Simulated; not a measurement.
# How the conductance of NiSi2/Si/NiSi2 changes with thickness, part 2 of 6

How fast does the current through NiSi2/Si/NiSi2 fall with each added layer? Both electrodes are NiSi2 fluorite(111); the barrier is Si diamond(111) (whole bilayers). In the first transport cell, after relaxation, the nearest pair of electrode and barrier is Si–Si at 2.36 Å, along the normal, at the lower face and Si–Si at 2.36 Å, along the normal, at the upper one. All share a net of side 3.84 Å, which strains the lower electrode by +0.0 % and the barrier by -0.7 %, against typed lattice constants near PBE's. The first steps treat the bulk electrodes alone.

PBE DFT, plane waves, PAW files (the session's first sound run).

So far: Starting point; The strained electrode.

## 3. Relaxation

System of this step: NiSi2/Si/NiSi2. The cell holds 14 atoms: 12 Si and 2 Ni. Its edges and angles: a = 3.840 Å, b = 3.840 Å, c = 33.951 Å, α = 90.0°, β = 90.0°, γ = 120.0°. Vacuum lies along c.

Tunnelling depends exponentially on distance, so the interfaces are relaxed first. A short slab in vacuum serves: only the barrier and the layers next to it are taken over, and later cells can add or drop layers in the barrier's middle. The dipole correction removes the field that unlike faces would set up across the vacuum.

input.yaml

```yaml
crystal:
  lattice:
    - [3.84, 0.0, 0.0]
    - [-1.92, 3.3255375505, 0.0]
    - [0.0, 0.0, 33.9511390739]
  atoms:
    - { symbol: Si, position: [0.33333333, 0.66666667, 0.2356327422] }
    - { symbol: Si, position: [0.0, 0.0, 0.2817987562] }
    - { symbol: Ni, position: [0.33333333, 0.66666667, 0.3048817632] }
    - { symbol: Si, position: [0.66666667, 0.33333333, 0.3279647702] }
    - { symbol: Si, position: [0.66666667, 0.33333333, 0.3948255608] }
    - { symbol: Si, position: [0.0, 0.0, 0.4181976584] }
    - { symbol: Si, position: [0.0, 0.0, 0.4883139512] }
    - { symbol: Si, position: [0.33333333, 0.66666667, 0.5116860488] }
    - { symbol: Si, position: [0.33333333, 0.66666667, 0.5818023416] }
    - { symbol: Si, position: [0.66666667, 0.33333333, 0.6051744392] }
    - { symbol: Si, position: [0.66666667, 0.33333333, 0.6720352298] }
    - { symbol: Ni, position: [0.0, 0.0, 0.6951182368] }
    - { symbol: Si, position: [0.33333333, 0.66666667, 0.7182012438] }
    - { symbol: Si, position: [0.0, 0.0, 0.7643672578] }
kpoints:
  mp_grid: { grid: [8, 8, 1] }
scf:
  occupations: { method: fermi_dirac, width: 0.1 }
  max_iter: 150
hamiltonian:
  xc: pbe
efield:
  axis: 3
  dipole_correction: true
relax:
  f_tol: 0.04
  max_steps: 60
output:
  forces: true
```

The run is started by

```
dft run input.yaml --threads 8 --pin off --max-ram 24576MiB --backend cpu --events-out ev --progress --plain --runs-dir out
```

Numbers of over 12 decimals in the logs are rounded to 6 here.

The program printed:

```text
[...]
Crystal: 14 atoms, lattice volume = 433.558 Å³
Basis set: ecut = 420 eV, 8453 PW (Γ), exchange–correlation on 54×54×480 points (8 copies of the dense FFT grid, shifted against one another)
Bands: 56, of which v1, the nominal top of the filled ones, is band 42 counted from 1 (41 counted from 0)
Symmetry: 6 space group operations
k-points: 10 of 64 (time reversal used)
[...]
SCF iter   1: F=—  HF=-19307.494064 eV  |F-HF|=—  |Δ(HF+E_count)|=         —  Δρ=3.09e-3  dr2=3.66e-1  ethr=1.77e-3  p=0.000 e·Å  D=3.29e-14 V/Å  ΔV_dip=-0.00 eV  dr2_dipole=8.88e-6  V_vac-E_F(+/−)=4.87/4.87 eV  ⟨swp⟩=10.6  Hψ=3248  notcnv=0  defer=4
efield: sawtooth ramp at fractional position 0.9500 (placed from the atoms, in the widest stretch of the axis that holds none; the zero of the levels goes with the place), width 0.1000; the density the first Hamiltonian is built on has a dipole p = 0.000 e·Å; the dipole correction subtracts the counter field D = 3.29e-14 V/Å, which shifts the + side's vacuum level by -0.00 eV against the − side's; the planar-averaged density in the ramp window peaks in size at 2.2e-5 e/Å³
[...]
SCF iter   2: F=—  HF=-19307.476322 eV  |F-HF|=—  |Δ(HF+E_count)|=   1.77e-2  Δρ=5.17e-3  dr2=8.96e-2  ethr=4.36e-4  p=-0.000 e·Å  D=-2.09e-5 V/Å  ΔV_dip=0.00 eV  dr2_dipole=5.76e-6  V_vac-E_F(+/−)=5.20/5.20 eV  ⟨swp⟩=2.4  Hψ=920  notcnv=0  defer=15
[...]
SCF iter   7: F=-19307.466851 eV  HF=-19307.466854 eV  |F-HF|=2.68e-6  |Δ(HF+E_count)|=   7.11e-6  Δρ=1.91e-5  dr2=3.35e-6  ethr=4.76e-8  p=-0.000 e·Å  D=-2.65e-7 V/Å  ΔV_dip=0.00 eV  dr2_dipole=3.90e-9  V_vac-E_F(+/−)=5.27/5.27 eV  ⟨swp⟩=5.0  Hψ=2084  notcnv=0
SCF 1 converged in 7 iterations: F = -19307.466851 eV  dr2 = 3.35e-6
[...]
relax step   1: F+E_penalty+E_count = -19307.46685147 eV  Δ(F+E_penalty+E_count) = +0.000e0 eV  max|allowed force component| = 7.500e-1 eV/Å  Δτ_max = 0.0000 Å  (7 SCF iters, dr2 threshold 4.00e-5 eV, accepted)
[...]
SCF iter   1: F=—  HF=-19307.588890 eV  |F-HF|=—  |Δ(HF+E_count)|=         —  Δρ=6.29e-3  dr2=3.62e-1  ethr=4.18e-4  p=-0.000 e·Å  D=-2.65e-7 V/Å  ΔV_dip=0.00 eV  dr2_dipole=3.88e-9  V_vac-E_F(+/−)=5.26/5.26 eV  ⟨swp⟩=1.4  Hψ=2221  notcnv=0  defer=13
efield: sawtooth ramp at fractional position 0.9500 (handed on by an earlier solve), width 0.1000; the density the first Hamiltonian is built on has a dipole p = -0.000 e·Å; the dipole correction subtracts the counter field D = -2.65e-7 V/Å, which shifts the + side's vacuum level by +0.00 eV against the − side's; the planar-averaged density in the ramp window peaks in size at 9.6e-6 e/Å³
[...]
SCF iter   2: F=—  HF=-19307.573510 eV  |F-HF|=—  |Δ(HF+E_count)|=   1.54e-2  Δρ=4.20e-3  dr2=8.44e-2  ethr=4.18e-4  p=0.000 e·Å  D=2.20e-7 V/Å  ΔV_dip=-0.00 eV  dr2_dipole=1.77e-8  V_vac-E_F(+/−)=5.23/5.23 eV  ⟨swp⟩=2.1  Hψ=927  notcnv=0  defer=14
[...]
SCF iter   7: F=-19307.558102 eV  HF=-19307.558106 eV  |F-HF|=4.78e-6  |Δ(HF+E_count)|=   4.48e-6  Δρ=1.62e-5  dr2=6.40e-6  ethr=4.19e-8  p=0.000 e·Å  D=1.78e-7 V/Å  ΔV_dip=-0.00 eV  dr2_dipole=2.52e-11  V_vac-E_F(+/−)=5.31/5.31 eV  ⟨swp⟩=5.0  Hψ=2067  notcnv=0
SCF 2 converged in 7 iterations: F = -19307.558102 eV  dr2 = 6.40e-6
[...]
relax step   2: F+E_penalty+E_count = -19307.55810158 eV  Δ(F+E_penalty+E_count) = -9.125e-2 eV  max|allowed force component| = 2.979e-1 eV/Å  Δτ_max = 0.0991 Å  (7 SCF iters, dr2 threshold 3.52e-5 eV, accepted)
SCF iter   1: F=—  HF=-19307.594386 eV  |F-HF|=—  |Δ(HF+E_count)|=         —  Δρ=4.12e-3  dr2=1.97e-1  ethr=1.58e-3  p=0.000 e·Å  D=1.78e-7 V/Å  ΔV_dip=-0.00 eV  dr2_dipole=7.11e-10  V_vac-E_F(+/−)=5.30/5.30 eV  ⟨swp⟩=3.9  Hψ=1496  notcnv=0  defer=8
[...]
SCF iter   7: F=-19307.578410 eV  HF=-19307.578411 eV  |F-HF|=1.32e-6  |Δ(HF+E_count)|=   8.94e-7  Δρ=1.08e-5  dr2=2.07e-6  ethr=6.61e-9  p=-0.000 e·Å  D=-1.29e-7 V/Å  ΔV_dip=0.00 eV  dr2_dipole=1.80e-9  V_vac-E_F(+/−)=5.35/5.35 eV  ⟨swp⟩=5.0  Hψ=2167  notcnv=0
SCF 3 converged in 7 iterations: F = -19307.578410 eV  dr2 = 2.07e-6
relax step   3: F+E_penalty+E_count = -19307.57841017 eV  Δ(F+E_penalty+E_count) = -2.031e-2 eV  max|allowed force component| = 3.044e-2 eV/Å  Δτ_max = 0.0673 Å  (7 SCF iters, dr2 threshold 5.55e-6 eV, accepted)
[...]
SCF iter   4: F=-19307.578412 eV  HF=-19307.578412 eV  |F-HF|=4.36e-8  |Δ(HF+E_count)|=   3.74e-8  Δρ=2.15e-6  dr2=6.98e-8  ethr=1.19e-10  p=-0.000 e·Å  D=-1.10e-7 V/Å  ΔV_dip=0.00 eV  dr2_dipole=1.32e-10  V_vac-E_F(+/−)=5.36/5.36 eV  ⟨swp⟩=4.0  Hψ=2301  notcnv=0
SCF 4 converged in 4 iterations: F = -19307.578412 eV  dr2 = 6.98e-8
relax step   4: F+E_penalty+E_count = -19307.57841165 eV  Δ(F+E_penalty+E_count) = -1.480e-6 eV  max|allowed force component| = 3.031e-2 eV/Å  Δτ_max = 0.0000 Å  (4 SCF iters, accepted)
SCF converged after 4 iterations
Free energy (F): -19307.578412 eV
[...]
Internal energy: -19307.377059 eV  (E = F + TS)
E sigma→0 (E₀):  -19307.477735 eV
Entropy (-TS):   -0.201353 eV (-14.382 meV/atom)
Fermi energy:    2.202615 eV
Dipole field:    D = 0.000010 V/Å  (p = 0.000025 e·Å, saw-weighted, corrected)
Work function:   Φ+ = 5.3565 eV   Φ− = 5.3568 eV
Levels:          The Fermi level and band energies are counted from a zero that moves with the ramp; work functions are not
[...]
--- Forces (eV/Å), atoms counted from 1 ---
  atom   1  Si     0.00000000     0.00000000     0.00922552
  atom   2  Si    -0.00000000     0.00000000     0.00515135
  atom   3  Ni     0.00000000     0.00000000    -0.02708984
  atom   4  Si     0.00000000    -0.00000000     0.00635571
  atom   5  Si     0.00000000    -0.00000000    -0.01300988
  atom   6  Si     0.00000000     0.00000000     0.01367659
  atom   7  Si    -0.00000000    -0.00000000     0.03030597
  atom   8  Si     0.00000000     0.00000000    -0.03030557
  atom   9  Si     0.00000000    -0.00000000    -0.01365690
  atom  10  Si     0.00000000     0.00000000     0.01301166
  atom  11  Si    -0.00000000     0.00000000    -0.00636847
  atom  12  Ni     0.00000000    -0.00000000     0.02709438
  atom  13  Si    -0.00000000    -0.00000000    -0.00515976
  atom  14  Si    -0.00000000     0.00000000    -0.00921397
  max |Σ_I F_I| component: 1.68e-5 eV/Å
--- Relaxed structure (4 steps of the walk, 4 accepted, 0 SCFs on fresh bases) ---
  F+E_penalty+E_count = -19307.57841165 eV   max|allowed force component| = 3.031e-2 eV/Å
  atoms:
    - { symbol: Si, position: [0.333333, 0.666667, 0.231947] }
    - { symbol: Si, position: [2.79813645597102e-18, -1.3028127166248008e-17, 0.277271] }
    - { symbol: Ni, position: [0.333333, 0.666667, 0.299979] }
    - { symbol: Si, position: [0.666667, 0.333333, 0.325451] }
    - { symbol: Si, position: [0.666667, 0.333333, 0.394925] }
    - { symbol: Si, position: [8.036755243581872e-18, -1.3028127166248012e-17, 0.418292] }
    - { symbol: Si, position: [7.798950161904715e-18, -1.3028127166248018e-17, 0.488198] }
    - { symbol: Si, position: [0.333333, 0.666667, 0.511802] }
    - { symbol: Si, position: [0.333333, 0.666667, 0.581708] }
    - { symbol: Si, position: [0.666667, 0.333333, 0.605075] }
    - { symbol: Si, position: [0.666667, 0.333333, 0.674549] }
    - { symbol: Ni, position: [1.3486995108226424e-17, -1.302812716624802e-17, 0.700021] }
    - { symbol: Si, position: [0.333333, 0.666667, 0.722729] }
    - { symbol: Si, position: [1.2108072275627192e-17, -1.3028127166248021e-17, 0.768053] }
```

It took 8.9 s on 8 threads of Arm Neoverse V2, shared host; peak memory 1.2 GiB; 66 s of CPU time.

The steps of the relaxation:

| step | energy less that of the first step (eV) | largest force component (eV/Å) |
| --- | --- | --- |
| 1 | 0.0000 | 0.7500 |
| 2 | -0.0913 | 0.2979 |
| 3 | -0.1116 | 0.0304 |
| 4 | -0.1116 | 0.0303 |

The run keeps the 6 symmetry operations that it works with, so distortions that break them were not tested.

The atoms that moved most (Å):

| atom | dx | dy | dz | length |
| --- | --- | --- | --- | --- |
| Ni12 | 0.000 | 0.000 | 0.166 | 0.166 |
| Ni3 | 0.000 | 0.000 | -0.166 | 0.166 |
| Si13 | 0.000 | 0.000 | 0.154 | 0.154 |
| Si2 | 0.000 | 0.000 | -0.154 | 0.154 |
| Si14 | 0.000 | 0.000 | 0.125 | 0.125 |
| Si1 | 0.000 | 0.000 | -0.125 | 0.125 |
| Si11 | 0.000 | 0.000 | 0.085 | 0.085 |
| Si4 | 0.000 | 0.000 | -0.085 | 0.085 |

The relaxed structure:

```cif
data_structure
_symmetry_space_group_name_H-M 'P 1'
_symmetry_Int_Tables_number 1
_cell_length_a 3.8400
_cell_length_b 3.8400
_cell_length_c 33.9511
_cell_angle_alpha 90.000
_cell_angle_beta 90.000
_cell_angle_gamma 120.000
_cell_volume 433.56
loop_
_atom_site_label
_atom_site_type_symbol
_atom_site_fract_x
_atom_site_fract_y
_atom_site_fract_z
_atom_site_occupancy
Si1 Si 0.33333 0.66667 0.23195 1
Si2 Si 0.00000 0.00000 0.27727 1
Ni3 Ni 0.33333 0.66667 0.29998 1
Si4 Si 0.66667 0.33333 0.32545 1
Si5 Si 0.66667 0.33333 0.39492 1
Si6 Si 0.00000 0.00000 0.41829 1
Si7 Si 0.00000 0.00000 0.48820 1
Si8 Si 0.33333 0.66667 0.51180 1
Si9 Si 0.33333 0.66667 0.58171 1
Si10 Si 0.66667 0.33333 0.60508 1
Si11 Si 0.66667 0.33333 0.67455 1
Ni12 Ni 0.00000 0.00000 0.70002 1
Si13 Si 0.33333 0.66667 0.72273 1
Si14 Si 0.00000 0.00000 0.76805 1
```

This step gave:

```yaml
free_energy: -19307.5784 eV
fermi_energy: 2.203 eV
work_function_upper_face: 5.356 eV
work_function_lower_face: 5.357 eV
dipole_moment: 2.49e-5 e·Å
dipole_field: 1.04e-5 V/Å
```

The largest force component on a free atom ends at 0.030 eV/Å. The work functions of the outer faces are 5.36 and 5.36 eV.

(Part 2 of 6 ends here.)

[Logs are printed without paths, hosts, clocks, repeated set-up lines and the standing remarks that a program may print on its own settings, such as how far it seeks lower states.]

[Hosts, paths, dates, database ids (printed as entryN), source tags and the programs' standing remarks are cut or masked in the printed files.]
